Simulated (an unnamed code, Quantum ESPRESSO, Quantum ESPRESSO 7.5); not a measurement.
**honeycomb GaAs, 1 layer in a field-effect set-up**

Aim: where the induced charge goes and how the bands change when honeycomb GaAs, 1 layer is doped by a gate.

Calculated with Quantum ESPRESSO 7.5; plane-wave DFT, PBE, GBRV ultrasoft pseudopotentials (geometry by the unnamed code with PAW datasets; geometry under PBE).

### 1. Set-up

The cell holds 2 atoms: 1 As and 1 Ga. Its edges and angles: a = 4.050 Å, b = 4.050 Å, c = 22.580 Å, α = 90.0°, β = 90.0°, γ = 120.0°. It derives from GaAs. Vacuum lies along c.

This sheet is a model structure: its symmetry is held, and its stability is not tested here.

### 2. Relaxation with the unnamed code

A relaxation in the unnamed code fixes the structure of this slab for the runs on it.

File input.yaml:

```yaml
crystal:
  lattice:
    - [4.05, 0.0, 0.0]
    - [-2.025, 3.5074028853, 0.0]
    - [0.0, 0.0, 22.58]
  atoms:
    - { symbol: As, position: [0.6666666667, 0.3333333333, 0.4871567759] }
    - { symbol: Ga, position: [0.3333333333, 0.6666666667, 0.5128432241] }
kpoints:
  mp_grid: { grid: [12, 12, 1] }
hamiltonian:
  xc: pbe
scf:
  occupations: { method: fermi_dirac, width: 0.05 }
  convergence: { dr2_threshold: 1.0e-08 }
efield:
  axis: 3
  dipole_correction: true
  ramp_position: 0.97
  ramp_width: 0.04
relax:
  f_tol: 0.01
  cell: { fix: [c, alpha, beta] }
output:
  write_potential: true
  write_density: true
  volumetric_format: npy
```

Run with:

```bash
$ dft run input.yaml --threads 4 --pin off --max-ram 8192MiB --backend cpu --events-out ev --progress --plain --runs-dir out
```

Numbers of over 12 decimals in the logs are rounded to 6 here.

The log of the run:

```text
Warning: relax.cell: scf.convergence.dr2_threshold = 1e-8 eV is looser than the 2e-10 eV advised for a relaxation that steers and ends on the stress (1e-10 eV for each atom of the cell: 2). What an SCF threshold leaves in a stress goes as its square root, and in the free energy as the threshold itself, and one threshold admits the most on a small cell: [figures from the program's tests cut] Set scf.convergence.dr2_threshold to 2e-10 eV or tighter. The threshold is an SCF's pass mark: one that does not reach it within its budget of iterations ends unconverged, or closes short of it on a stop that the run arms, and scf.convergence.dr2_threshold's page says what that costs each kind of run
Engine: dft, aarch64-unknown-linux-gnu
Pseudopotentials: kind: paw
Pseudopotential: As, paw, valence charge 15, recommended cutoff 420 eV (normal), As.paw
Pseudopotential: Ga, paw, valence charge 13, recommended cutoff 420 eV (normal), Ga.paw
Functional definition: PBE
  parameter kappa = 0.804
  parameter beta = 0.066725
  exchange = pbe_x(kappa = kappa, mu = beta*pi^2/3)
  correlation = pbe_c(beta = beta)
Crystal: 2 atoms, lattice volume = 320.748 Å³
Basis set: ecut = 420 eV, 6279 PW (Γ), exchange–correlation on 60×60×320 points (8 copies of the dense FFT grid, shifted against one another)
Bands: 18, of which v1, the nominal top of the filled ones, is band 14 counted from 1 (13 counted from 0)
Symmetry: 6 space group operations
Space group: P3m1 (ITA 156), of the structure as read, at distance tolerance 6.8e-5 Å
k-points: 19 of 144 (time reversal used)
Non-local potential: As, projectors of the file, l = 0: 2, l = 1: 2, l = 2: 3, l = 3: 1
Non-local potential: Ga, projectors of the file, l = 0: 2, l = 1: 2, l = 2: 3, l = 3: 1
PAW form: soft (Blöchl's): semilocal exchange-correlation on the pseudo side does not see the compensation charge
PAW one-centre angular grid: As, 590 points (default); XC on 64 Gauss nodes
PAW one-centre angular grid: Ga, 590 points (default); XC on 64 Gauss nodes
Initial density: superposition of atomic densities (neutral atoms: chi_scale 0, normalization atom), corrected by the library's trained network
Initial wavefunctions: pseudopotential atomic-orbital guess
Functional: x = pbe(κ = 0.804, μ = 0.219515), c = pbe(β = 0.066725)
SCF iter   1: F=—  HF=-8639.051869 eV  |F-HF|=—  |Δ(HF+E_count)|=         —  Δρ=1.39e-3  dr2=8.45e-3  ethr=1.77e-3  p=0.038 e·Å  D=2.14e-2 V/Å  ΔV_dip=-0.48 eV  dr2_dipole=1.03e-4  V_vac-E_F(+/−)=4.26/4.74 eV  ⟨swp⟩=6.5  Hψ=1846  notcnv=0
efield: sawtooth ramp at fractional position 0.9700 (set: `efield.ramp_position`, or a place that a band, a saddle search or an elastic batch's reference lends), width 0.0400; the density the first Hamiltonian is built on has a dipole p = 0.038 e·Å; the dipole correction subtracts the counter field D = 2.14e-2 V/Å, which shifts the + side's vacuum level by -0.48 eV against the − side's; the planar-averaged density in the ramp window peaks in size at 4.1e-6 e/Å³
preconditioner: auto → Resta (q_TF=auto, 1.817 Å⁻¹)  ε∞=1.4  [insulator: Δε(μ)=1.071 eV  Ē_g=14.294 eV  σ=0.050 eV  W_gap=1.00  n_scr=30 (ndim 8)  ℏωp=8.8 eV  f_vac=0.791  D(μ)=0.00/eV (n_scr^D=0)  ε∞_Penn≈1.4  vacuum switching on, ρ_ref=1.5e-2 e/Å³]
SCF iter   2: F=—  HF=-8639.051599 eV  |F-HF|=—  |Δ(HF+E_count)|=   2.70e-4  Δρ=6.07e-4  dr2=1.50e-3  ethr=3.02e-5  p=0.048 e·Å  D=2.73e-2 V/Å  ΔV_dip=-0.62 eV  dr2_dipole=9.55e-5  V_vac-E_F(+/−)=4.26/4.87 eV  ⟨swp⟩=2.5  Hψ=649  notcnv=0
SCF iter   3: F=—  HF=-8639.052960 eV  |F-HF|=—  |Δ(HF+E_count)|=   1.36e-3  Δρ=3.11e-4  dr2=1.48e-3  ethr=5.37e-6  p=0.063 e·Å  D=3.55e-2 V/Å  ΔV_dip=-0.80 eV  dr2_dipole=1.62e-4  V_vac-E_F(+/−)=4.20/5.00 eV  ⟨swp⟩=2.9  Hψ=615  notcnv=0
SCF iter   4: F=—  HF=-8639.052683 eV  |F-HF|=—  |Δ(HF+E_count)|=   2.77e-4  Δρ=1.10e-4  dr2=3.93e-5  ethr=5.30e-6  p=0.058 e·Å  D=3.30e-2 V/Å  ΔV_dip=-0.74 eV  dr2_dipole=2.45e-6  V_vac-E_F(+/−)=4.24/4.98 eV  ⟨swp⟩=2.7  Hψ=515  notcnv=0
SCF iter   5: F=—  HF=-8639.052762 eV  |F-HF|=—  |Δ(HF+E_count)|=   7.97e-5  Δρ=4.82e-5  dr2=8.70e-6  ethr=1.40e-7  p=0.060 e·Å  D=3.37e-2 V/Å  ΔV_dip=-0.76 eV  dr2_dipole=4.69e-7  V_vac-E_F(+/−)=4.23/4.99 eV  ⟨swp⟩=2.2  Hψ=575  notcnv=0
SCF iter   6: F=—  HF=-8639.052777 eV  |F-HF|=—  |Δ(HF+E_count)|=   1.43e-5  Δρ=9.00e-6  dr2=3.30e-7  ethr=3.11e-8  p=0.060 e·Å  D=3.36e-2 V/Å  ΔV_dip=-0.76 eV  dr2_dipole=4.19e-10  V_vac-E_F(+/−)=4.23/4.99 eV  ⟨swp⟩=2.4  Hψ=591  notcnv=0
SCF iter   7: F=—  HF=-8639.052777 eV  |F-HF|=—  |Δ(HF+E_count)|=   3.60e-7  Δρ=2.96e-6  dr2=2.29e-8  ethr=1.18e-9  p=0.060 e·Å  D=3.36e-2 V/Å  ΔV_dip=-0.76 eV  dr2_dipole=5.50e-10  V_vac-E_F(+/−)=4.23/4.99 eV  ⟨swp⟩=2.0  Hψ=561  notcnv=0
SCF iter   8: F=-8639.052777 eV  HF=-8639.052777 eV  |F-HF|=3.46e-8  |Δ(HF+E_count)|=   2.49e-7  Δρ=7.11e-7  dr2=2.07e-9  ethr=3.57e-11  p=0.060 e·Å  D=3.36e-2 V/Å  ΔV_dip=-0.76 eV  dr2_dipole=2.80e-12  V_vac-E_F(+/−)=4.23/4.99 eV  ⟨swp⟩=8.7  Hψ=2005  notcnv=0
SCF 1 converged in 8 iterations: F = -8639.052777 eV  dr2 = 2.07e-9
  greatest PAW one-centre occupation: 0.999 electrons in one spin orbital (limit 2), on the As atom at site 0 (counted from 0), in its partial waves of l = 2
relax step   1: F+E_penalty+E_count = -8639.05277723 eV  Δ(F+E_penalty+E_count) = +0.000e0 eV  max|allowed force component| = 1.238e-2 eV/Å  Δτ_max = 0.0000 Å  P = -0.033 GPa  Ω = 320.748 Å³  fix = [c, alpha, beta]  reactions: c -0.004 GPa  (8 SCF iters, accepted)
Crystal: 2 atoms, lattice volume = 320.243 Å³
Initial density: handed on by an earlier stage of this run
Initial wavefunctions: those handed on with the density
iter 1 solved again at ethr=3.27e-8 eV; its pass at ethr=3.10e-3 eV (dr2=9.17e-6 eV) is discarded
SCF iter   1: F=—  HF=-8639.052904 eV  |F-HF|=—  |Δ(HF+E_count)|=         —  Δρ=3.86e-5  dr2=9.80e-6  ethr=3.27e-8  p=0.059 e·Å  D=3.36e-2 V/Å  ΔV_dip=-0.76 eV  dr2_dipole=1.29e-7  V_vac-E_F(+/−)=4.23/4.99 eV  ⟨swp⟩=2.5  Hψ=1990  notcnv=0
efield: sawtooth ramp at fractional position 0.9700 (set: `efield.ramp_position`, or a place that a band, a saddle search or an elastic batch's reference lends), width 0.0400; the density the first Hamiltonian is built on has a dipole p = 0.059 e·Å; the dipole correction subtracts the counter field D = 3.36e-2 V/Å, which shifts the + side's vacuum level by -0.76 eV against the − side's; the planar-averaged density in the ramp window peaks in size at 3.7e-6 e/Å³
preconditioner: auto → Resta (q_TF=auto, 1.818 Å⁻¹)  ε∞=1.4  [insulator: Δε(μ)=1.100 eV  Ē_g=14.378 eV  σ=0.050 eV  W_gap=1.00  n_scr=30 (ndim 8)  ℏωp=8.8 eV  f_vac=0.791  D(μ)=0.00/eV (n_scr^D=0)  ε∞_Penn≈1.4  vacuum switching on, ρ_ref=1.5e-2 e/Å³]
SCF iter   2: F=—  HF=-8639.052905 eV  |F-HF|=—  |Δ(HF+E_count)|=   1.09e-6  Δρ=1.69e-5  dr2=2.64e-6  ethr=3.27e-8  p=0.060 e·Å  D=3.37e-2 V/Å  ΔV_dip=-0.76 eV  dr2_dipole=2.94e-7  V_vac-E_F(+/−)=4.23/4.99 eV  ⟨swp⟩=2.1  Hψ=431  notcnv=0
SCF iter   3: F=—  HF=-8639.052905 eV  |F-HF|=—  |Δ(HF+E_count)|=   3.81e-7  Δρ=1.00e-5  dr2=1.08e-6  ethr=9.44e-9  p=0.059 e·Å  D=3.36e-2 V/Å  ΔV_dip=-0.76 eV  dr2_dipole=1.12e-7  V_vac-E_F(+/−)=4.23/4.99 eV  ⟨swp⟩=3.0  Hψ=623  notcnv=0
SCF iter   4: F=—  HF=-8639.052905 eV  |F-HF|=—  |Δ(HF+E_count)|=   1.90e-7  Δρ=3.24e-6  dr2=2.75e-8  ethr=3.87e-9  p=0.060 e·Å  D=3.36e-2 V/Å  ΔV_dip=-0.76 eV  dr2_dipole=2.57e-14  V_vac-E_F(+/−)=4.23/4.99 eV  ⟨swp⟩=2.0  Hψ=379  notcnv=0
SCF iter   5: F=-8639.052905 eV  HF=-8639.052905 eV  |F-HF|=2.66e-9  |Δ(HF+E_count)|=   1.28e-8  Δρ=1.09e-6  dr2=2.77e-9  ethr=3.57e-11  p=0.060 e·Å  D=3.36e-2 V/Å  ΔV_dip=-0.76 eV  dr2_dipole=3.81e-11  V_vac-E_F(+/−)=4.23/4.99 eV  ⟨swp⟩=8.1  Hψ=1974  notcnv=0
SCF 2 converged in 5 iterations: F = -8639.052905 eV  dr2 = 2.77e-9
relax step   2: F+E_penalty+E_count = -8639.05290470 eV  Δ(F+E_penalty+E_count) = -1.275e-4 eV  max|allowed force component| = 6.689e-3 eV/Å  Δτ_max = 0.0003 Å  P = -0.015 GPa  Ω = 320.243 Å³  energy of the carried Pulay correction = +1.458e-5 eV  fix = [c, alpha, beta]  reactions: c -0.002 GPa  (5 SCF iters, accepted)
Initial wavefunctions: pseudopotential atomic-orbital guess (no wavefunctions were taken with the density)
iter 1 solved again at ethr=2.47e-7 eV; its pass at ethr=3.10e-3 eV (dr2=6.92e-5 eV) is discarded
SCF iter   1: F=—  HF=-8639.052881 eV  |F-HF|=—  |Δ(HF+E_count)|=         —  Δρ=1.02e-6  dr2=2.95e-9  ethr=2.47e-7  p=0.060 e·Å  D=3.36e-2 V/Å  ΔV_dip=-0.76 eV  dr2_dipole=6.97e-11  V_vac-E_F(+/−)=4.23/4.99 eV  ⟨swp⟩=3.3  Hψ=2812  notcnv=0
efield: sawtooth ramp at fractional position 0.9700 (set: `efield.ramp_position`, or a place that a band, a saddle search or an elastic batch's reference lends), width 0.0400; the density the first Hamiltonian is built on has a dipole p = 0.060 e·Å; the dipole correction subtracts the counter field D = 3.36e-2 V/Å, which shifts the + side's vacuum level by -0.76 eV against the − side's; the planar-averaged density in the ramp window peaks in size at 3.7e-6 e/Å³
eigensolver tolerance schedule: the retry pair's looser diagonalisation over-reported the residual by 23480.47 of it (diagonalisation noise at an unbounded share of the residual, at the tolerance the schedule requests for it); recorded, not acted on — ethr = c·dr2/N_el stays at c = 1.0e-1
preconditioner: auto → Resta (q_TF=auto, 1.818 Å⁻¹)  ε∞=1.4  [insulator: Δε(μ)=1.101 eV  Ē_g=14.376 eV  σ=0.050 eV  W_gap=1.00  n_scr=30 (ndim 8)  ℏωp=8.8 eV  f_vac=0.791  D(μ)=0.00/eV (n_scr^D=0)  ε∞_Penn≈1.4  vacuum switching on, ρ_ref=1.5e-2 e/Å³]
SCF iter   2: F=—  HF=-8639.052891 eV  |F-HF|=—  |Δ(HF+E_count)|=   9.52e-6  Δρ=6.87e-7  dr2=1.34e-9  ethr=1.05e-11  p=0.060 e·Å  D=3.36e-2 V/Å  ΔV_dip=-0.76 eV  dr2_dipole=3.45e-11  V_vac-E_F(+/−)=4.23/4.99 eV  ⟨swp⟩=13.5  Hψ=2637  notcnv=0
SCF iter   3: F=-8639.052891 eV  HF=-8639.052891 eV  |F-HF|=2.49e-10  |Δ(HF+E_count)|=  9.88e-10  Δρ=3.14e-7  dr2=4.82e-10  ethr=4.79e-12  p=0.060 e·Å  D=3.36e-2 V/Å  ΔV_dip=-0.76 eV  dr2_dipole=3.58e-11  V_vac-E_F(+/−)=4.23/4.99 eV  ⟨swp⟩=5.0  Hψ=1800  notcnv=0
SCF 3 converged in 3 iterations: F = -8639.052891 eV  dr2 = 4.82e-10
relax step   3: F+E_penalty+E_count = -8639.05289073 eV  Δ(F+E_penalty+E_count) = +1.397e-5 eV  max|allowed force component| = 6.695e-3 eV/Å  Δτ_max = 0.0000 Å  P = -0.015 GPa  Ω = 320.243 Å³  fix = [c, alpha, beta]  reactions: c -0.002 GPa  stress off target by 2.14e-2 GPa on what of the cell is left free  SCF on the basis re-selected at this cell (its energy is not comparable with the rows above)  (3 SCF iters)
basis re-selected at this cell: Δ(F+E_penalty+E_count) = +1.397e-5 eV, ΔP = -0.000 GPa vs the last step (what re-selecting the basis moved, of the pressure what is left beyond the Pulay correction that the steps carried, after the strain that the cell walked since its last selection, with what the two solves' SCF thresholds leave and, on support functions, any second-order correction that the steps lacked; it is no m [...]
SCF converged after 3 iterations
Free energy (F): -8639.052891 eV
Harris-Foulkes:  -8639.052891 eV  (|F-HF|=2.49e-10)
Internal energy: -8639.052890 eV  (E = F + TS)
E sigma→0 (E₀):  -8639.052890 eV
Entropy (-TS):   -0.000001 eV (-0.000 meV/atom)
Fermi energy:    -2.803868 eV
Dipole field:    D = 0.033630 V/Å  (p = 0.059518 e·Å, saw-weighted, corrected)
Work function:   Φ+ = 4.2274 eV   Φ− = 4.9868 eV
Levels:          The Fermi level and band energies are counted from a zero that moves with the ramp; work functions are not
--- Per-component energies (eV) ---
  E_band       = -617.928307
  E_kinetic    = 216.764016
  E_local      = -19495.618075  (includes V_loc(G=0)·N_el)
  E_nonlocal   = -246.960301
  E_hartree    = 9610.149359
  E_xc         = -147.083600
  E_vxc        = -135.383070  (∫ρ·V_xc dr)
  E_paw        = -3822.628898  (= ΣΔE_a)
  E_vpaw       = -176.838089  (= ΣTr[D̂ρ^β])
  E_aug_tail   = -0.000119  (compensation charges beyond the density's cutoff)
  E_efield     = 0.001001  (sawtooth field / dipole correction)
  E_vefield    = -0.191135  (∫n·V_field dr)
  E_ewald      = 5246.323727
  E_smearing   = -0.000001  (= −TS)
  E_closure    = -0.000000  (closes the sum)
  Σ components = -8639.052891   (vs F -8639.052891, Δ=0.00e0)
--- Forces (eV/Å), atoms counted from 1 ---
  atom   1  As    -0.00000000     0.00000000     0.00669382
  atom   2  Ga     0.00000000    -0.00000000    -0.00669542
  max |Σ_I F_I| component: 1.60e-6 eV/Å
--- Stress (GPa, compression-positive) ---
       -0.021402       0.000000      -0.000000
        0.000000      -0.021402       0.000000
        0.000000       0.000000      -0.001952
  P = ⅓ Tr σ = -0.0149 GPa (-0.149 kbar)
--- Band table (eV; the first three rows and the last of 19) ---
  k-point 0: bands = [... 10 lower, -14.4703, -5.8550, -3.5142, -3.5142, -2.2813, 0.0268, 1.5466, 1.6282]
  k-point 1: bands = [... 10 lower, -14.4061, -5.8965, -4.2473, -3.6470, -1.5606, 0.1046, 1.4928, 1.6330]
  k-point 2: bands = [... 10 lower, -14.2179, -6.3232, -4.8669, -3.9650, -0.8958, 0.2263, 1.5648, 1.8893]
  k-point 18: bands = [... 10 lower, -12.8151, -9.2941, -6.5063, -3.3819, -1.5616, 2.0688, 3.0750, 3.7601]
--- Relaxed structure (2 steps of the walk, 2 accepted, 1 SCFs on fresh bases) ---
  F+E_penalty+E_count = -8639.05289073 eV   max|allowed force component| = 6.695e-3 eV/Å   (the final SCF, on the basis selected at the relaxed cell)
  cell:  # Å, volume = 320.2434 Å³
    - [4.046810, 0, 0]
    - [-2.023405, 3.504640, 0]
    - [0, 0, 22.58]
  atoms:
    - { symbol: As, position: [0.666667, 0.333333, 0.487169] }
    - { symbol: Ga, position: [0.333333, 0.666667, 0.512831] }
```

Elapsed: 7 s, on 4 threads of Arm Neoverse V2, shared host; peak memory 0.61 GiB.

Little changed from the start: no atom moved by 0.005 Å and no cell edge by 0.1 %.

Read from the output:

| Quantity | Value |
| --- | --- |
| free energy | -8639.0529 eV |
| Fermi energy | -2.804 eV |
| gap by band count | 1.101 eV |
| symmetry operations | 6 |
| dipole along the normal | 0.05952 e·Å |
| vacuum level at the upper face over a Fermi level inside the gap | 4.227 eV |
| vacuum level at the lower face over a Fermi level inside the gap | 4.987 eV |

(Continued in part 2 of 7.)

[Logs are printed without paths, hosts, clocks, repeated set-up lines and the standing remarks that a program may print on its own settings, such as how far it seeks lower states.]

[Hosts, paths, dates, database ids (printed as entryN), source tags and the programs' standing remarks are cut or masked in the printed files.]

[Maps of the electrostatic potential energy from the unnamed code leave out the sawtooth potential of an applied field or a dipole correction, so their vacuum need not be flat; planar profiles and work functions include it.]
